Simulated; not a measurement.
Entries from a set of simulations; values are calculated unless marked as measured.

```
! title: SrTiSe3 (built on the sites of a database entry of CaTiO3): the cell at rest
! method: DFT LDA, scalar-relativistic, plane waves, PAW
! program: unnamed code
! settings of one run: cutoff 420 eV, 6×6×6 k-mesh, Methfessel-Paxton occupations, smearing width 0.15 eV
! cost: 4 runs, 9.8 s in all on 8 threads of Arm Neoverse V2, shared host (the runs of this entry)
! notes: The structure was built from a prototype and need not be the compound’s stable phase. The starting cell was built on a prototype and not taken from a measurement, so the phase need not exist.
! space group after relaxation (within 0.01 Å): Pm-3m
! lattice constant a: 4.900 Å
! lattice constant b: 4.900 Å
! lattice constant c: 4.900 Å
! volume per atom: 23.5 Å³
CELL_PARAMETERS angstrom
4.89953 0.00000 0.00000
0.00000 4.89953 0.00000
0.00000 0.00000 4.89953
ATOMIC_POSITIONS crystal
Sr 0.00000 0.00000 0.00000
Ti 0.50000 0.50000 0.50000
Se 0.00000 0.50000 0.50000
Se 0.50000 0.00000 0.50000
Se 0.50000 0.50000 0.00000
```

[Logs are printed without paths, hosts, clocks, repeated set-up lines and the standing remarks that a program may print on its own settings, such as how far it seeks lower states.]

[Hosts, paths, dates, database ids (printed as entryN), source tags and the programs' standing remarks are cut or masked in the printed files.]
